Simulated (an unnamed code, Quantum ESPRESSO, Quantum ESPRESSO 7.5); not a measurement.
**Evanescent states of PbF2, fluorite type, lattice constant set to 5.909 Å**

Aim: how fast states decay in the gap of PbF2, fluorite type, lattice constant set to 5.909 Å.

Method: plane-wave DFT, LDA, GBRV ultrasoft pseudopotentials (cross-check by the unnamed code with PAW datasets), in Quantum ESPRESSO 7.5.

## (1) The starting structure

It takes space group Fm-3m (No. 225, cubic). Conventional cell: a = 5.909 Å, b = 5.909 Å, c = 5.909 Å, α = 90.00°, β = 90.00°, γ = 90.00°. Nearest to Pb lie 8 F at 2.56 Å. Nearest to F lie 4 Pb at 2.56 Å. Farther neighbours and most contacts between anions are not listed.

## (2) Self-consistent run

pwcond needs a cell whose third axis lies along the current and stands perpendicular to the other two.

File scf.in:

```
&control
  prefix = 'scf'
  outdir = './out'
  pseudo_dir = './pseudo'
  calculation = 'scf'
  tprnfor = .true.
/
&system
  ibrav = 0
  nat = 6
  ntyp = 2
  ecutwfc = 40
  ecutrho = 200
  occupations = 'fixed'
  nbnd = 32
/
&electrons
  conv_thr = 1e-09
  mixing_beta = 0.6
  electron_maxstep = 120
/
ATOMIC_SPECIES
  Pb  207.2000  pb_lda_v1.uspp.F.UPF
  F   18.9984  f_lda_v1.4.uspp.F.UPF
CELL_PARAMETERS angstrom
  4.17829397003131 0.00000000000000 0.00000000000000
  0.00000000000000 4.17829397003131 0.00000000000000
  0.00000000000000 0.00000000000000 5.90900000000000
ATOMIC_POSITIONS crystal
  Pb  0.000000000000 0.000000000000 0.000000000000
  F   0.500000000000 0.000000000000 0.250000000000
  F   0.000000000000 0.500000000000 0.250000000000
  Pb  0.500000000000 0.500000000000 0.500000000000
  F   0.500000000000 0.000000000000 0.750000000000
  F   0.000000000000 0.500000000000 0.750000000000
K_POINTS automatic
  6 6 6 0 0 0
```

Launch:

```bash
$ OMP_NUM_THREADS=1 mpirun -n 2 pw.x -nk 2 -in scf.in > scf.out
```

The program printed:

```text
Program PWSCF v.7.5 starts
[citation notice left out]

     Parallel version (MPI & OpenMP), running on       2 processor cores
     Number of MPI processes:                 2
     Threads/MPI process:                     1

     MPI processes distributed on     1 nodes
[...]
Current dimensions of program PWSCF are:
     Max number of different atomic species (ntypx) = 10
     Max number of k-points (npk) =  40000
     Max angular momentum in pseudopotentials (lmaxx) =  4
     Found identity + ( -0.5000 -0.5000 -0.5000) symmetry
     This is a supercell, fractional translations are disabled
     Message from routine setup:
     using ibrav=0 with symmetry is DISCOURAGED, use correct ibrav instead

     K-points division:     npool     =       2
     Subspace diagonalization in iterative solution of the eigenvalue problem:
     a serial algorithm will be used

     G-vector sticks info
     --------------------
     sticks:   dense  smooth     PW     G-vecs:    dense   smooth      PW
     Sum         989     793    241                33199    23789    3953

     Using Slab Decomposition

     bravais-lattice index     =            0
     lattice parameter (alat)  =       7.8958  a.u.
     unit-cell volume          =     696.1592 (a.u.)^3
     number of atoms/cell      =            6
     number of atomic types    =            2
     number of electrons       =        56.00
     number of Kohn-Sham states=           32
     kinetic-energy cutoff     =      40.0000  Ry
     charge density cutoff     =     200.0000  Ry
     scf convergence threshold =      1.0E-09
     mixing beta               =       0.6000
     number of iterations used =            8  plain     mixing
     Exchange-correlation=  SLA  PZ   NOGX NOGC
                           (   1   1   0   0   0   0   0)

     celldm(1)=   7.895831  celldm(2)=   0.000000  celldm(3)=   0.000000
     celldm(4)=   0.000000  celldm(5)=   0.000000  celldm(6)=   0.000000

     crystal axes: (cart. coord. in units of alat)
               a(1) = (   1.000000   0.000000   0.000000 )
               a(2) = (   0.000000   1.000000   0.000000 )
               a(3) = (   0.000000   0.000000   1.414214 )

     reciprocal axes: (cart. coord. in units 2 pi/alat)
               b(1) = (  1.000000  0.000000  0.000000 )
               b(2) = (  0.000000  1.000000  0.000000 )
               b(3) = (  0.000000  0.000000  0.707107 )

     PseudoPot. # 1 for Pb read from file:
     ./pseudo/pb_lda_v1.uspp.F.UPF
     Pseudo is Ultrasoft + core correction, Zval = 14.0
     Generated by new atomic code, or converted to UPF format
     Using radial grid of  899 points,  6 beta functions with:
                l(1) =   0
                l(2) =   0
                l(3) =   1
                l(4) =   1
                l(5) =   2
                l(6) =   2
     Q(r) pseudized with  6 coefficients,  rinner =    1.000   1.000   1.000
                                                       1.000   1.000

     PseudoPot. # 2 for F  read from file:
     ./pseudo/f_lda_v1.4.uspp.F.UPF
     Pseudo is Ultrasoft, Zval =  7.0
     Generated by new atomic code, or converted to UPF format
     Using radial grid of  799 points,  4 beta functions with:
                l(1) =   0
                l(2) =   0
                l(3) =   1
                l(4) =   1
     Q(r) pseudized with  8 coefficients,  rinner =    0.950   0.950   0.950

     atomic species   valence    mass     pseudopotential
     Pb               14.00   207.20000     Pb( 1.00)
     F                 7.00    18.99840     F ( 1.00)

     16 Sym. Ops., with inversion, found

   Cartesian axes

     site n.     atom                  positions (alat units)
         1        Pb     tau(   1) = (   0.0000000   0.0000000   0.0000000  )
         2        F      tau(   2) = (   0.5000000   0.0000000   0.3535534  )
         3        F      tau(   3) = (   0.0000000   0.5000000   0.3535534  )
         4        Pb     tau(   4) = (   0.5000000   0.5000000   0.7071068  )
         5        F      tau(   5) = (   0.5000000   0.0000000   1.0606602  )
         6        F      tau(   6) = (   0.0000000   0.5000000   1.0606602  )

     number of k points=    40
                       cart. coord. in units 2pi/alat
        k(    1) = (   0.0000000   0.0000000   0.0000000), wk =   0.0092593
        k(    2) = (   0.0000000   0.0000000   0.1178511), wk =   0.0185185
        k(    3) = (   0.0000000   0.0000000   0.2357023), wk =   0.0185185
        k(    4) = (   0.0000000   0.0000000  -0.3535534), wk =   0.0092593
        k(    5) = (   0.0000000   0.1666667   0.0000000), wk =   0.0370370
        k(    6) = (   0.0000000   0.1666667   0.1178511), wk =   0.0740741
        k(    7) = (   0.0000000   0.1666667   0.2357023), wk =   0.0740741
        k(    8) = (   0.0000000   0.1666667  -0.3535534), wk =   0.0370370
        k(    9) = (   0.0000000   0.3333333   0.0000000), wk =   0.0370370
        k(   10) = (   0.0000000   0.3333333   0.1178511), wk =   0.0740741
[...]
k(   40) = (  -0.5000000  -0.5000000  -0.3535534), wk =   0.0092593

     Dense  grid:    33199 G-vectors     FFT dimensions: (  36,  36,  54)

     Smooth grid:    23789 G-vectors     FFT dimensions: (  32,  32,  45)

     Estimated max dynamical RAM per process >     105.32 MB

     Estimated total dynamical RAM >     202.53 MB

     Check: negative core charge=   -0.000010

     Initial potential from superposition of free atoms

     starting charge      55.9964, renormalised to      56.0000

     negative rho (up, down):  2.831E-02 0.000E+00
     Starting wfcs are   34 randomized atomic wfcs

     total cpu time spent up to now is        1.3 secs

     per-process dynamical memory:    58.6 Mb

     Self-consistent Calculation

     iteration #  1     ecut=    40.00 Ry     beta= 0.60
     Davidson diagonalization with overlap
     ethr =  1.00E-02,  avg # of iterations =  2.0

     negative rho (up, down):  2.588E-02 0.000E+00

     total cpu time spent up to now is        2.4 secs

     total energy              =    -522.27614137 Ry
     estimated scf accuracy    <       0.89913924 Ry

     iteration #  2     ecut=    40.00 Ry     beta= 0.60
[...]
negative rho (up, down):  2.642E-02 0.000E+00

[...]
total energy              =    -522.51080155 Ry
     estimated scf accuracy    <       0.84753454 Ry

     iteration #  3     ecut=    40.00 Ry     beta= 0.60
[...]
negative rho (up, down):  2.584E-02 0.000E+00

[...]
total energy              =    -522.67140430 Ry
     estimated scf accuracy    <       0.00622753 Ry

     iteration #  4     ecut=    40.00 Ry     beta= 0.60
[...]
negative rho (up, down):  2.590E-02 0.000E+00

[...]
total energy              =    -522.67265422 Ry
     estimated scf accuracy    <       0.00134908 Ry

     iteration #  5     ecut=    40.00 Ry     beta= 0.60
[...]
negative rho (up, down):  2.590E-02 0.000E+00

[...]
total energy              =    -522.67269448 Ry
     estimated scf accuracy    <       0.00016779 Ry

     iteration #  6     ecut=    40.00 Ry     beta= 0.60
[...]
negative rho (up, down):  2.599E-02 0.000E+00

[...]
total energy              =    -522.67279097 Ry
     estimated scf accuracy    <       0.00000584 Ry

     iteration #  7     ecut=    40.00 Ry     beta= 0.60
[...]
negative rho (up, down):  2.610E-02 0.000E+00

[...]
total energy              =    -522.67279672 Ry
     estimated scf accuracy    <       0.00000288 Ry

     iteration #  8     ecut=    40.00 Ry     beta= 0.60
[...]
negative rho (up, down):  2.612E-02 0.000E+00

[...]
total energy              =    -522.67279704 Ry
     estimated scf accuracy    <       0.00000011 Ry

     iteration #  9     ecut=    40.00 Ry     beta= 0.60
[...]
negative rho (up, down):  2.611E-02 0.000E+00

[...]
total energy              =    -522.67279726 Ry
     estimated scf accuracy    <       0.00000004 Ry

     iteration # 10     ecut=    40.00 Ry     beta= 0.60
[...]
negative rho (up, down):  2.611E-02 0.000E+00

[...]
total energy              =    -522.67279726 Ry
     estimated scf accuracy    <          6.6E-09 Ry

     iteration # 11     ecut=    40.00 Ry     beta= 0.60
[...]
negative rho (up, down):  2.611E-02 0.000E+00

[...]
End of self-consistent calculation

          k = 0.0000 0.0000 0.0000 (  2983 PWs)   bands (ev):

   -15.9229 -15.6111 -15.4956 -15.2371  -9.4203  -9.4203  -9.4203  -9.3840
    -9.3429  -9.3429  -9.3230  -9.3230  -9.3164  -9.1587  -1.7432   0.1150
     1.1743   1.1743   2.3211   2.3211   2.3211   2.8231   2.8231   2.8231
     3.2630   3.2685   3.2685   4.6810   9.0916  11.4475  11.4475  11.4475

          k = 0.0000 0.0000 0.1179 (  2947 PWs)   bands (ev):

   -15.9029 -15.6330 -15.4791 -15.2553  -9.4140  -9.4140  -9.4016  -9.3809
    -9.3453  -9.3411  -9.3297  -9.3297  -9.3181  -9.1751  -1.6450  -0.0614
     1.2376   1.2376   2.2121   2.2121   2.3785   2.8767   2.8767   2.9900
     3.1933   3.2455   3.2455   4.5748   9.1264  11.0486  11.5414  11.5414

          k = 0.0000 0.0000 0.2357 (  2942 PWs)   bands (ev):

   -15.8478 -15.6920 -15.4335 -15.3044  -9.3967  -9.3967  -9.3726  -9.3521
    -9.3514  -9.3480  -9.3480  -9.3362  -9.3230  -9.2208  -1.3657  -0.4758
     1.4159   1.4159   1.9647   1.9647   2.5384   2.9802   2.9802   3.0080
     3.1808   3.1808   3.3859   4.2776   9.2986  10.3216  11.7867  11.7867

          k = 0.0000 0.0000-0.3536 (  2982 PWs)   bands (ev):

   -15.7709 -15.7709 -15.3699 -15.3699  -9.3726  -9.3726  -9.3726  -9.3726
    -9.3619  -9.3619  -9.3296  -9.3296  -9.2850  -9.2850  -0.9506  -0.9506
     1.6758   1.6758   1.6758   1.6758   2.7668   2.7668   3.0873   3.0873
     3.0873   3.0873   3.8518   3.8518   9.6966   9.6966  12.0968  12.0968

          k = 0.0000 0.1667 0.0000 (  2948 PWs)   bands (ev):

   -15.8837 -15.5952 -15.5122 -15.2727  -9.4130  -9.4084  -9.3801  -9.3775
    -9.3452  -9.3408  -9.3287  -9.3224  -9.2990  -9.1820  -1.7135  -0.2057
     1.1959   1.2857   2.1673   2.1843   2.3758   2.7149   2.9174   2.9879
     3.1950   3.2649   3.2693   4.7549   9.5457  10.8122  11.5954  11.6126

          k = 0.0000 0.1667 0.1179 (  2969 PWs)   bands (ev):

   -15.8652 -15.6156 -15.4966 -15.2895  -9.4089  -9.4089  -9.3756  -9.3590
    -9.3424  -9.3424  -9.3402  -9.3183  -9.3084  -9.1917  -1.6253  -0.3258
     1.2588   1.3444   2.1171   2.2613   2.2613   2.7811   2.7811   2.9523
     3.1708   3.1861   3.4872   4.6880   9.5354  10.6171  11.6779  11.6780

[...]
highest occupied, lowest unoccupied level (ev):     4.8405    9.0916

!    total energy              =    -522.67279726 Ry
     estimated scf accuracy    <          3.2E-10 Ry

     The total energy is the sum of the following terms:
     one-electron contribution =    -163.60064104 Ry
     hartree contribution      =     120.55340381 Ry
     xc contribution           =    -162.76363630 Ry
     ewald contribution        =    -316.86192372 Ry

     convergence has been achieved in  11 iterations

     negative rho (up, down):  2.611E-02 0.000E+00

     Forces acting on atoms (cartesian axes, Ry/au):

     atom    1 type  1   force =     0.00000000    0.00000000    0.00000000
     atom    2 type  2   force =     0.00000000    0.00000000   -0.00000019
     atom    3 type  2   force =     0.00000000    0.00000000   -0.00000019
     atom    4 type  1   force =     0.00000000    0.00000000    0.00000000
     atom    5 type  2   force =     0.00000000    0.00000000    0.00000019
     atom    6 type  2   force =     0.00000000    0.00000000    0.00000019

     Total force =     0.000000     Total SCF correction =     0.000002
     SCF correction compared to forces is large: reduce conv_thr to get better values

[...]
=------------------------------------------------------------------------------=
   JOB DONE.
=------------------------------------------------------------------------------=
```

It took 17 s on 2 MPI ranks of AMD EPYC 9R45, shared host; peak memory 0.23 GiB.

Read from the output:

* free energy: -7111.3257 eV
* valence top, on the run's zero: 4.840 eV
* conduction bottom, on the run's zero: 9.092 eV
* gap by band count: 4.251 eV

The program's own clock; routines nest. Time by routine:

| routine | wall time (s) | calls |
| --- | --- | --- |
| PWSCF | 16.65 | 1 |
| electrons | 15.19 | 1 |
| c_bands | 12.59 | 11 |
| cegterg | 11.69 | 220 |
| h_psi | 7.99 | 1121 |
| fftw | 6.84 | 47340 |
| vloc_psi | 6.43 | 1121 |
| sum_band | 2.05 | 11 |
| init_run | 1.19 | 1 |
| calbec | 1.09 | 1421 |
| h_psi:calbec | 0.79 | 1121 |
| add_vuspsi | 0.72 | 1121 |
| cdiaghg | 0.68 | 1101 |
| s_psi | 0.68 | 1121 |

The run needed 11 iterations to bring the estimated error under 1e-09 Ry.

[end of part 1 of 3]

[Logs are printed without paths, hosts, clocks, repeated set-up lines and the standing remarks that a program may print on its own settings, such as how far it seeks lower states.]

[Hosts, paths, dates, database ids (printed as entryN), source tags and the programs' standing remarks are cut or masked in the printed files.]

[Maps of the electrostatic potential energy from the unnamed code leave out the sawtooth potential of an applied field or a dipole correction, so their vacuum need not be flat; planar profiles and work functions include it.]
